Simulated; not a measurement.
# Screened interactions in CsPdBr3 (cubic perovskite) (Pm-3m)

Aim: U, U′ and J for the Pd d shell of CsPdBr3 (cubic perovskite) (Pm-3m).

Calculated with an electronic-structure code; non-magnetic LDA, then constrained RPA, plane waves, PAW.

The structure was built from a prototype and need not be the compound's stable phase.

## (1) The structure

Symmetry: Pm-3m, No. 221, cubic system. Conventional cell: a = 5.127 Å, b = 5.127 Å, c = 5.127 Å, α = 90.00°, β = 90.00°, γ = 90.00°. Nearest to Cs lie 12 Br at 3.63 Å. Pd has 6 Br at 2.56 Å nearest. Br has 2 Pd at 2.56 Å and 4 Cs at 3.63 Å nearest. Farther neighbours and most contacts between anions are not listed.

Coordinates:

```cif
data_structure
_symmetry_space_group_name_H-M 'Pm-3m'
_symmetry_Int_Tables_number 221
_cell_length_a 5.1270
_cell_length_b 5.1270
_cell_length_c 5.1270
_cell_angle_alpha 90.000
_cell_angle_beta 90.000
_cell_angle_gamma 90.000
_cell_volume 134.77
loop_
_atom_site_label
_atom_site_type_symbol
_atom_site_symmetry_multiplicity
_atom_site_Wyckoff_symbol
_atom_site_fract_x
_atom_site_fract_y
_atom_site_fract_z
_atom_site_occupancy
Cs1 Cs 1 a 0.00000 0.00000 0.00000 1
Pd1 Pd 1 b 0.50000 0.50000 0.50000 1
Br1 Br 3 c 0.00000 0.50000 0.50000 1
```

The structure was relaxed with LDA. The structure type comes from a generator and need not be one that this composition takes. The structure was generated from a model, not taken from a measurement. The runs that relaxed it are not among those shown. The program's search for lower electronic states was switched off, so nothing shows that the state found is the lowest. Spin-orbit coupling is left out unless a step names it. The default PAW set here is soft_2. Its files were made with PBE.

## (2) LDA bands and orbital weights

This step: DFT, LDA, plane waves, PAW.

input.yaml

```yaml
crystal:
  lattice:
    - [0.0, -5.12698412, 0.0]
    - [0.0, 0.0, 5.12698412]
    - [-5.12698412, 0.0, 0.0]
  atoms:
    - { symbol: Cs, position: [0.0, 0.0, 0.0] }
    - { symbol: Pd, position: [0.5, 0.5, 0.5] }
    - { symbol: Br, position: [0.5, 0.5, 0.0] }
    - { symbol: Br, position: [0.5, 0.0, 0.5] }
    - { symbol: Br, position: [0.0, 0.5, 0.5] }
kpoints:
  mp_grid: { grid: [4, 4, 4] }
  band_path:
    path:
      - [[0.0, 0.0, 0.0], [0.0, 0.5, 0.0], [0.5, 0.5, 0.0], [0.0, 0.0, 0.0], [0.5, 0.5, 0.5], [0.0, 0.5, 0.0]]
      - [[0.5, 0.5, 0.5], [0.5, 0.5, 0.0]]
    npoints: 10
hamiltonian:
  xc: lda
scf:
  occupations: { method: gaussian, width: 0.08 }
  n_extra_bands: 19
  max_iter: 150
  lower_state_search: "off"
output:
  eigenvalues: true
  forces: true
  stress: true
  fatbands: true
  write_density: true
  write_potential: true
  elf: true
  volumetric_format: npy
```

Run with:

```
dft run input.yaml --threads 4 --pin off --max-ram 9216MiB --backend cpu --events-out ev --progress --plain --runs-dir out
```

Numbers of over 12 decimals in the logs are rounded to 6 here.

The program printed:

```text
scf.n_extra_bands = 19 over 24 filled bands (N_el = 48.0): the run solves 43 bands
Engine: dft, x86_64-unknown-linux-gnu
Pseudopotentials: kind: paw
Pseudopotential: Cs, paw, valence charge 9, recommended cutoff 420 eV (normal), Cs.paw
Pseudopotential: Pd, paw, valence charge 18, recommended cutoff 420 eV (normal), Pd.paw
Pseudopotential: Br, paw, valence charge 7, recommended cutoff 420 eV (normal), Br.paw
Functional definition: SPW92
  exchange = slater_x
  correlation = pw_c
Crystal: 5 atoms, lattice volume = 134.768 Å³
Basis set: ecut = 420 eV, 2601 PW (Γ)
Bands: 43, of which v1, the nominal top of the filled ones, is band 24 counted from 1 (23 counted from 0)
Symmetry: 48 space group operations
Space group: Pm-3m (ITA 221), of the structure as read, at distance tolerance 5.1e-5 Å
k-points: 10 of 64
Non-local potential: Cs, projectors of the file, l = 0: 3, l = 1: 2, l = 2: 2, l = 3: 2
Non-local potential: Pd, projectors of the file, l = 0: 2, l = 1: 2, l = 2: 2, l = 3: 1
Non-local potential: Br, projectors of the file, l = 0: 2, l = 1: 2, l = 2: 2
PAW form: soft (Blöchl's): semilocal exchange-correlation on the pseudo side does not see the compensation charge
PAW frozen core: Cs, regenerated for the run's functional, and the local potential with it (the file was generated under x = pbe(κ = 0.804, μ = 0.219515), c = pbe(β = 0.066725))
PAW frozen core: Pd, regenerated for the run's functional, and the local potential with it (the file was generated under x = pbe(κ = 0.804, μ = 0.219515), c = pbe(β = 0.066725))
PAW frozen core: Br, regenerated for the run's functional, and the local potential with it (the file was generated under x = pbe(κ = 0.804, μ = 0.219515), c = pbe(β = 0.066725))
PAW one-centre angular grid: Cs, 194 points (default); XC on 64 Gauss nodes
PAW one-centre angular grid: Pd, 590 points (default); XC on 64 Gauss nodes
PAW one-centre angular grid: Br, 110 points (default); XC on 64 Gauss nodes
Initial density: superposition of atomic densities (neutral atoms: chi_scale 0, normalization atom), corrected by the library's trained network
Initial wavefunctions: pseudopotential atomic-orbital guess
Functional: x = slater, c = lda
SCF iter   1: F=—  HF=-20435.839801 eV  |F-HF|=—  |Δ(HF+E_count)|=         —  Δρ=6.41e-3  dr2=5.05e-2  ethr=1.77e-3  ⟨swp⟩=6.4  Hψ=2135  notcnv=0  defer=75
preconditioner: auto → Resta (q_TF=auto, 2.297 Å⁻¹)  ε∞=3.1  [insulator: Δε(μ)=0.101 eV  Ē_g=13.739 eV  σ=0.080 eV  W_gap=0.59  n_scr=26 (ndim 8)  ℏωp=19.7 eV  f_vac=0.009  D(μ)=5.21/eV (n_scr^D=32)  ε∞_Penn≈3.1]
SCF iter   2: F=—  HF=-20435.832440 eV  |F-HF|=—  |Δ(HF+E_count)|=   7.36e-3  Δρ=2.64e-3  dr2=7.12e-3  ethr=1.05e-4  ⟨swp⟩=2.1  Hψ=695  notcnv=0  defer=104
SCF iter   3: F=—  HF=-20435.831339 eV  |F-HF|=—  |Δ(HF+E_count)|=   1.10e-3  Δρ=6.89e-4  dr2=6.82e-4  ethr=1.48e-5  ⟨swp⟩=1.3  Hψ=332  notcnv=0  defer=104
SCF iter   4: F=—  HF=-20435.831273 eV  |F-HF|=—  |Δ(HF+E_count)|=   6.62e-5  Δρ=1.36e-4  dr2=2.84e-5  ethr=1.42e-6  ⟨swp⟩=2.3  Hψ=473  notcnv=0  defer=104
SCF iter   5: F=—  HF=-20435.831269 eV  |F-HF|=—  |Δ(HF+E_count)|=   3.50e-6  Δρ=2.64e-5  dr2=1.46e-6  ethr=5.92e-8  ⟨swp⟩=2.2  Hψ=501  notcnv=0  defer=104
SCF iter   6: F=-20435.831269 eV  HF=-20435.831269 eV  |F-HF|=2.81e-8  |Δ(HF+E_count)|=   3.22e-7  Δρ=5.25e-6  dr2=5.31e-8  ethr=2.08e-10  ⟨swp⟩=16.8  Hψ=3958  notcnv=0
SCF 1 converged in 6 iterations: F = -20435.831269 eV  dr2 = 5.31e-8
  greatest PAW one-centre occupation: 0.998 electrons in one spin orbital (limit 2), on the Pd atom at site 1 (counted from 0), in its partial waves of l = 0
NSCF: frozen V_eff on 62 k-points
SCF converged after 6 iterations
Free energy (F): -20435.831269 eV
Harris-Foulkes:  -20435.831269 eV  (|F-HF|=2.81e-8)
Internal energy: -20435.815117 eV  (E = F + TS)
E sigma→0 (E₀):  -20435.823193 eV
Entropy (-TS):   -0.016152 eV (-3.230 meV/atom)
Fermi energy:    6.736125 eV
--- Per-component energies (eV) ---
  E_band       = -395.226703
  E_kinetic    = 1060.356694
  E_local      = -4359.466166  (includes V_loc(G=0)·N_el)
  E_nonlocal   = 472.907787
  E_hartree    = 1738.880411
  E_xc         = -1125.141488
  E_vxc        = -653.936115  (∫ρ·V_xc dr)
  E_paw        = -15009.084199  (= ΣΔE_a)
  E_vpaw       = -392.851833  (= ΣTr[D̂ρ^β])
  E_aug_tail   = 0.000179  (compensation charges beyond the density's cutoff)
  E_ewald      = -3215.839160
  E_core_change = 1.570824  (= ΣΔE_core)
  E_smearing   = -0.016152  (= −TS)
  E_closure    = 0.000000  (closes the sum)
  Σ components = -20435.831269   (vs F -20435.831269, Δ=0.00e0)
--- Forces (eV/Å), atoms counted from 1 ---
  atom   1  Cs     0.00000000     0.00000000     0.00000000
  atom   2  Pd    -0.00000000     0.00000000    -0.00000000
  atom   3  Br    -0.00000000     0.00000000    -0.00000000
  atom   4  Br    -0.00000000     0.00000000     0.00000000
  atom   5  Br    -0.00000000     0.00000000     0.00000000
  max |Σ_I F_I| component: 1.02e-28 eV/Å
--- Stress (GPa, compression-positive) ---
       -0.006152       0.000000      -0.000000
        0.000000      -0.006152       0.000000
       -0.000000       0.000000      -0.006152
  P = ⅓ Tr σ = -0.0062 GPa (-0.062 kbar)
--- Band table (eV; the first three rows and the last of 10) ---
  k-point 0: bands = [... 20 lower, 4.5643, 4.5643, 5.2227, 5.2227, 5.2227, 9.1432, 10.7335, 10.7335, ... 15 higher]
  k-point 1: bands = [... 20 lower, 4.8044, 4.8044, 5.4019, 5.4019, 5.6811, 10.4040, 11.4033, 11.5570, ... 15 higher]
  k-point 2: bands = [... 20 lower, 4.7827, 4.7827, 5.6461, 5.6461, 5.9472, 12.3709, 12.6370, 12.6629, ... 15 higher]
  k-point 9: bands = [... 20 lower, 5.6495, 5.6495, 5.6495, 8.6117, 8.6117, 11.3795, 11.3795, 11.3795, ... 15 higher]
```

It took 4.8 s on 4 threads of Intel Xeon Platinum 8259CL at 2.50GHz (Skylake/Cascade Lake), shared host; peak memory 0.58 GiB; 18 s of CPU time.

The column dr2 measures how far the density is from self-consistency, as an energy; F and HF (Harris–Foulkes) agree once it is small.

This step gave:

```yaml
pressure: -0.006152 GPa
```

The electronic bands at the labelled points (eV, zero at the Fermi level):

```tsv
point	band 21	band 22	band 23	band 24	band 25	band 26	band 27	band 28
Γ	-2.17	-2.17	-1.51	-1.51	-1.51	2.41	4.00	4.00
halfway	-1.93	-1.93	-1.33	-1.33	-1.05	3.67	4.67	4.82
X	-1.95	-1.95	-1.09	-1.09	-0.79	5.63	5.90	5.93
halfway	-1.75	-1.51	-1.20	-1.17	0.63	6.09	6.14	6.40
M	-1.36	-1.23	-1.23	-1.22	1.86	6.19	6.48	6.60
halfway	-1.80	-1.57	-1.54	-1.36	0.08	4.35	5.13	5.37
Γ	-2.17	-2.17	-1.51	-1.51	-1.51	2.41	4.00	4.00
halfway	-1.68	-1.48	-1.48	0.03	0.03	4.70	5.40	5.48
R	-1.09	-1.09	-1.09	1.88	1.88	4.64	4.64	4.64
halfway	-1.48	-1.27	-1.11	-0.08	0.84	5.74	5.80	6.34
X	-1.95	-1.95	-1.09	-1.09	-0.79	5.63	5.90	5.93
jump to R	-1.09	-1.09	-1.09	1.88	1.88	4.64	4.64	4.64
halfway	-1.20	-1.17	-1.17	0.19	1.87	5.50	5.53	5.53
M	-1.36	-1.23	-1.23	-1.22	1.86	6.19	6.48	6.60
```

Of the projections kept (Pd 4d, Br 4p), the largest for each band there; the rest of the weight can lie on other orbitals:

```tsv
point	band 21	band 22	band 23	band 24	band 25	band 26	band 27	band 28
Γ	Br 4p 1.00	Br 4p 1.00	Br 4p 0.97	Br 4p 0.97	Br 4p 0.97	-	Pd 4d 0.01	Pd 4d 0.01
X	Br 4p 0.99	Br 4p 0.99	Br 4p 0.56	Br 4p 0.56	Pd 4d 0.55	Br 4p 0.06	-	Br 4p 0.07
M	Pd 4d 0.66	Br 4p 0.50	Br 4p 0.50	Br 4p 1.00	Br 4p 0.59	-	-	-
Γ	Br 4p 1.00	Br 4p 1.00	Br 4p 0.97	Br 4p 0.97	Br 4p 0.97	-	Pd 4d 0.01	Pd 4d 0.01
R	Pd 4d 0.56	Pd 4d 0.56	Pd 4d 0.56	Br 4p 0.59	Br 4p 0.59	-	-	-
X	Br 4p 0.99	Br 4p 0.99	Br 4p 0.56	Br 4p 0.56	Pd 4d 0.55	Br 4p 0.06	-	Br 4p 0.07
```

Electrostatic potential energy in the ac plane at fractional y = 0.500, with atoms of Pd and Br within 0.2 Å of it. With pseudopotentials it is smooth inside the atoms' cores, unlike the true potential.

Values in eV, 13 rows by 14 columns, each cell a mean:
```
 12  12  11  10   2 -32 -66 -70 -54 -12   7  11  12  12
 12  12  12  11   7  -4 -29 -36 -17   3   9  11  12  12
 11  11  11  11  10   7   3   2   5   8  11  11  11  11
  5   7   9  10   9   6   2   0   4   8  10  10   8   6
-35 -17   2   8   6  -6 -24 -29 -16   1   7   6  -4 -28
-70 -55 -14   4  -1 -27 -53 -62 -41 -13   4   0 -33 -66
-72 -62 -19   3  -4 -32 -62 -71 -48 -18   2  -2 -41 -70
-59 -39  -5   6   2 -17 -39 -45 -30  -6   6   3 -19 -52
 -9   0   7   9   8   2  -8 -12  -3   6   9   9   4  -5
  9  10  11  11  10   8   5   4   6   9  10  11  10   9
 11  11  12  11   9   4  -6 -11  -1   7  10  11  12  11
 12  12  12  10   5 -18 -53 -60 -39  -4   8  11  12  12
 12  12  11  10   0 -40 -70 -72 -61 -17   7  11  12  12
```
Columns run along a (5.1 Å; values clipped at the 3rd and 97th percentile), rows up along c (5.1 Å). Atoms in or near the plane, at fractional coordinates: Pd at (0.50, 0.50), Br at (0.50, 0.00), Br at (0.00, 0.50).

ELF in the ac plane at fractional y = 0.500, with atoms of Pd and Br within 0.2 Å of it. It is the smooth field of the valence electrons, not physical close to the nuclei.

Values, 13 rows by 14 columns, each cell a mean:
```
0.01 0.03 0.18 0.61 0.85 0.80 0.22 0.06 0.52 0.87 0.78 0.41 0.07 0.02
0.11 0.06 0.06 0.30 0.65 0.80 0.74 0.68 0.79 0.76 0.51 0.15 0.05 0.08
0.58 0.38 0.13 0.09 0.24 0.44 0.56 0.58 0.51 0.36 0.16 0.08 0.22 0.50
0.86 0.77 0.47 0.16 0.13 0.18 0.20 0.21 0.19 0.15 0.12 0.27 0.64 0.83
0.82 0.85 0.71 0.33 0.18 0.34 0.43 0.42 0.42 0.25 0.20 0.51 0.81 0.84
0.11 0.46 0.75 0.43 0.23 0.45 0.48 0.40 0.51 0.34 0.25 0.63 0.71 0.22
0.01 0.27 0.74 0.45 0.23 0.43 0.40 0.29 0.46 0.33 0.26 0.65 0.62 0.06
0.47 0.71 0.75 0.39 0.21 0.43 0.51 0.47 0.52 0.31 0.23 0.58 0.79 0.59
0.90 0.85 0.62 0.25 0.15 0.23 0.28 0.28 0.27 0.18 0.16 0.40 0.76 0.88
0.77 0.62 0.28 0.10 0.14 0.24 0.31 0.33 0.28 0.20 0.10 0.14 0.44 0.72
0.31 0.16 0.06 0.15 0.45 0.67 0.75 0.76 0.72 0.59 0.30 0.08 0.09 0.24
0.03 0.03 0.11 0.47 0.79 0.83 0.50 0.33 0.70 0.84 0.68 0.28 0.05 0.03
0.01 0.03 0.24 0.68 0.88 0.76 0.10 0.01 0.40 0.87 0.82 0.49 0.09 0.01
```
Columns run along a (5.1 Å), rows up along c (5.1 Å). Atoms in or near the plane, at fractional coordinates: Pd at (0.50, 0.50), Br at (0.50, 0.00), Br at (0.00, 0.50).

(Continued in part 2 of 2.)

[Paths, hosts, dates, memory and timing lines, banners, echoed tables and standing remarks are left out of the program output.]

[Logs are printed without paths, hosts, clocks, repeated set-up lines and the standing remarks that a program may print on its own settings, such as how far it seeks lower states.]

[Runs of the session that timed out or met a known fault of the program may be left out.]

[Hosts, paths, dates, database ids (printed as entryN), source tags and the programs' standing remarks are cut or masked in the printed files.]
